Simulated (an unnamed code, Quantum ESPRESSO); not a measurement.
# In-plane stiffness and anharmonic strain energy of a 1T-HfS₂ monolayer

A 1T-HfS₂ sheet grown or laid on a mismatched substrate is strained equally along both in-plane axes. Its stiffness fixes the energy this costs, and the third-order constant tells how far compression and tension differ. Both are extracted here from a few total energies, then used to predict the energy at −3 % strain, a run kept out of the fit. The first attempt at the stiffness contains an error, which is found and corrected further on.

## The law and its coefficients

For equal strains ε along both axes, the harmonic elastic energy per area is

u = ½C₁₁ε² + C₁₂ε² + ½C₂₂ε² = Kε², with K = C₁₁ + C₁₂,

because C₁₁ = C₂₂ in a hexagonal sheet. If the reference cell is not exactly at the energy minimum, a linear term appears. A cubic term is the first correction to harmonic behaviour, and the series is cut after it:

ΔE = aε + bε² + cε³

Y = ΔE/ε = a + bε + cε²

The rows at ±h give b as the slope of Y and a₂ = a + ch² as its mean. Putting a = a₂ − ch² into Y at the outer row ε₄ gives

c = (Y₄ − a₂ − bε₄)/(ε₄² − h²).

| quantity | symbol | value | unit | origin |
| --- | --- | --- | --- | --- |
| area of the unstrained cell | A | 11.55 | Å² | computed [1] |
| strain step | h | 1.5 | % | setting of the series |
| strain of the outer fitted row | ε_4 | 3 | % | setting of the series |
| strain of the withheld run | ε^* | −3 | % | setting of the series |
| energy of the cell at −1.5 % less that at zero strain | E_- | 21.41 | meV | computed [2] |
| energy of the cell at 1.5 % less that at zero strain | E_+ | 23.53 | meV | computed [2] |
| energy of the cell at 3 % less that at zero strain | E_4 | 88.01 | meV | computed [2] |

[1] Computed: unnamed code, plane-wave DFT, PBE, unnamed-code PAW.

[2] Computed: Quantum ESPRESSO 7.5, plane-wave DFT, PBE, GBRV ultrasoft pseudopotentials.

Constants: e = 1.6022×10⁻¹⁹ C.

The cell and the atomic heights were relaxed with one program, and the energies of the strained cells were computed with another. In every row the in-plane lattice was scaled while the heights stayed fixed.

With strain in per cent, the three values of Y are

Y₋ = 21.41/(−1.500) = −14.27 meV per %

Y₊ = 23.53/1.500 = 15.69 meV per %

Y₄ = 88.01/3.000 = 29.34 meV per %

The coefficients follow:

b = [15.69 − (−14.27)]/(2 × 1.500) = 9.987 meV per %²

a₂ = [15.69 + (−14.27)]/2 = 0.7100 meV per %

c = (29.34 − 0.7100 − 9.987 × 3.000)/(3.000² − 1.500²) = −1.331/6.750 = −0.197 meV per %³

a = 0.7100 − (−0.197) × 1.500² = 1.153 meV per %

The numerator of c is a small difference of large numbers. A change of 1 % in b alone would move c by about a fifth.

## The stiffness, first attempt

The stiffness is K = b/A. Converting meV to eV, per cent to a pure number, eV to joules and Å² to m² gives

K = 9.987×10⁻³ × 10²/11.55 × 1.6022×10⁻¹⁹ × 10²⁰ = 1.385 N/m.

This would be softer than any covalent sheet could be. The energies themselves confirm the alarm. At 3 % strain, this K gives an energy AKε² of roughly 0.9 meV per cell, whereas the computed energy is 88.01 meV. The stiffness is too small by a factor of about a hundred.

## The fault and the corrected values

The coefficient b multiplies the square of the strain. One per cent is 10⁻², so "per %²" becomes a factor of 10⁴, where the first attempt used 10². The corrected stiffness is

K = 9.987×10⁻³ × 10⁴/11.55 × 1.6022×10⁻¹⁹ × 10²⁰ = 138.5 N/m.

The unit is force per length; a value in GPa would require a conventional thickness.

The strain of least energy, with the small cubic term neglected, is

ε₀ = −1.153/(2 × 9.987) = −0.058 %.

A biaxial stress σ does work on both axes, so dΔE/dε = 2Aσ. At zero strain this gives

σ₀ = a/2A = −Kε₀ ≈ 0.08 N/m.

The positive sign means tension: the monolayer would shrink slightly if released. This stress comes mostly from the change of program and pseudopotentials between relaxation and energy runs, with a small part left over from the relaxation itself. It is not a property of free HfS₂.

The third-order constant, relative to the stiffness and for strain as a pure number, is

100c/b = 100 × (−0.197)/9.987 = −1.97.

Apart from the linear term, the energy in the fitted law is therefore AKε²(1 − 1.97ε). The monolayer softens under tension and stiffens under compression. This constant includes the difference between linear and finite strain as well as the third-order elastic constants.

## Prediction at −3 %

The parabola through the three middle rows gives

E₂\* = 0.7100 × (−3.000) + 9.987 × (−3.000)² = 87.75 meV.

The cubic law gives

E₃\* = 1.153 × (−3.000) + 9.987 × (−3.000)² + (−0.197) × (−3.000)³

E₃\* = −3.459 + 89.88 + 5.319 = 91.74 meV.

These energies use strain in per cent throughout, so they could not have revealed the error in K.

| quantity | this estimate | held against | unit | estimate less reference |
| --- | --- | --- | --- | --- |
| energy at −3 %, cubic law | 91.74 | 93.70 (a) | meV | −2.0 (−2.1 %) |
| energy at −3 %, parabola | 87.75 | 93.70 (a) | meV | −6.0 (−6.4 %) |

(a) Full calculation of the withheld strain, by Quantum ESPRESSO 7.5, plane-wave DFT, PBE, GBRV ultrasoft pseudopotentials.

## What the miss says

The reference is a calculation with the same method as the fitted rows. It tests the shape of the law, not the accuracy of PBE for HfS₂. The parabola is 6.0 meV too low; the cubic term removes about two thirds of that and leaves 2.0 meV.

One candidate for the remainder is a quartic term dε⁴. For equally spaced rows, the cubic prediction is the same as

E₃\* = 4E₋ + 4E₊ − E₄.

A quartic term contributes 4dh⁴ + 4dh⁴ − 16dh⁴ = −8dh⁴ to this prediction, but +16dh⁴ to the true energy. The miss is then −24dh⁴, so its sign calls for a positive d, of about 0.016 meV per %⁴.

That is rather large. As a rough gauge, a Morse-type bond has an energy proportional to

(1 − e^(−kε))² = k²ε² − k³ε³ + (7/12)k⁴ε⁴ − …

Matching its cubic-to-quadratic ratio to the fitted one gives k ≈ 2, and its quartic term would then explain only about 0.3 meV of the miss. Even k = 2.5 would explain less than a quarter of it.

Scatter between runs is the other candidate. An error in the unstrained energy enters the miss six times over, so 0.3 meV there would nearly suffice. Such scatter could arise because the set of plane waves below a fixed cutoff changes as the cell is scaled. This is a conjecture; repeating the series at a higher cutoff would test it.

The third-order constant does not depend on deciding between the two. In the energy at −ε less that at +ε, a quartic term cancels, and so does an error in the unstrained energy. What remains is −2aε − 2cε³. With the withheld run there are two such pairs:

outer pair: 93.70 − 88.01 = 5.69 meV

inner pair: 21.41 − 23.53 = −2.12 meV

Taking twice the inner difference from the outer one removes a and leaves −12ch³:

5.69 + 2 × 2.12 = 9.93 meV

12 × 1.5 × 1.5 × 1.5 = 40.5

9.93 / 40.5 = 0.245

So c is −0.245 meV per %³. For the size of the third-order constant this gives

100 × 0.245 / 9.987 = 2.45

and its sign is negative, as before. The −1.97 from the three fitted rows is too small in size by about a fifth. Errors in the strained rows and a fifth-order term do not cancel, and no further row is left to measure them. An error of 0.3 meV in one row at ±1.5 % would already change c by about 6 %.

The linear coefficient moves with c:

0.7100 + 0.245 × 1.5 × 1.5 = 1.261

With a at 1.261 meV per %, the strain of least energy lies slightly further into compression, and σ₀ becomes about 0.09 N/m.

The coefficient b is less affected. The quartic term would change it by only dh², less than 1 %, and an error of 0.3 meV in the unstrained energy by between 1 and 2 %.

For K, the larger limitation is the fixed atomic heights. A free sheet thins under tension and thickens under compression, letting its slanted Hf–S bonds turn instead of taking up all the strain in their length. The relaxed stiffness is therefore smaller than 138.5 N/m. The clamped value should not be used directly for a sheet whose heights can adjust.

## A neighbouring quantity

Straining only one axis leaves ½C₁₁ε² in the same energy law. The curvature then gives C₁₁ alone, and subtracting it from K gives C₁₂. Repeating the series along the perpendicular in-plane axis would test whether the computed energies respect C₁₁ = C₂₂, the hexagonal symmetry on which K = C₁₁ + C₁₂ rests.

Wall times in the study that this comes from, which may hold more runs than are used here (PBE, HfS2, k-mesh 12×12×1), on shared hosts:

| program | run | atoms | cutoff | hardware | wall time |
| --- | --- | --- | --- | --- | --- |
| unnamed code | cell relaxation | 3 | 420 eV | 2 threads of AMD EPYC 9R45 (Zen 5) | 8 s |
